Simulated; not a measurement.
Planning a GW calculation on SnS (puckered monolayer (GeS type)).

The cell holds 4 atoms: 2 Sn and 2 S. Its edges and angles: a = 4.320 Å, b = 4.069 Å, c = 28.900 Å, α = 90.0°, β = 90.0°, γ = 90.0°. Vacuum lies along c.

```xyz
4
Lattice="4.3205 0.0000 0.0000 0.0000 4.0692 0.0000 0.0000 0.0000 28.9000" Properties=species:S:1:pos:R:3
Sn    0.3924    0.0000   15.8776
S     2.1999    2.0346   15.5913
Sn    2.5526    2.0346   13.0224
S     0.0396    0.0000   13.3087
```

The structure was relaxed with PBE. The runs that relaxed it are not among those shown.

Runs so far (start PBE, PAW set soft_1 files, 6×6×1 mesh). Times are wall times on 1 × NVIDIA H100 80GB HBM3 (shared by 6 runs) with 3 threads of AMD EPYC 7R13 (Zen 3), shared host, good to a factor of about two.

| bands summed | cutoff (eV) | gap on the mesh (eV) | time |
| --- | --- | --- | --- |
| 238 | 33 | 2.433 | 22 s |
| 638 | 66 | 2.611 | 60 s |

**Question.** What should the next rung give, with 1351 bands and screening to 110 eV, and where is the limit?

The error falls about as one over the bands when the cutoff rises with them. A line through the two highest rungs given predicts 2.666 eV; the run gave 2.741 eV, a miss of 0.074 eV, so the law fails here: the steps don't follow it yet. The two highest rungs put the limit near 2.857 eV, the pair below near 2.716 eV; neither can be trusted until a further rung is run.

The 6×6×1 mesh misses a band edge: on 8×8×1 the PBE gap is 1.55 eV, so these values are not the fundamental gap, which lies some 0.29 eV lower. Limits: not at the basis limit; coarse mesh for a sheet; no spin-orbit coupling.

[Paths, hosts, dates, memory and timing lines, banners, echoed tables and standing remarks are left out of the program output.]

[Logs are printed without paths, hosts, clocks, repeated set-up lines and the standing remarks that a program may print on its own settings, such as how far it seeks lower states.]

[Runs of the session that timed out or met a known fault of the program may be left out.]

[Cells called generated may have been cut or substituted from an entry of the Crystallography Open Database or the Materials Project.]

[Hosts, paths, dates, database ids (printed as entryN), source tags and the programs' standing remarks are cut or masked in the printed files.]
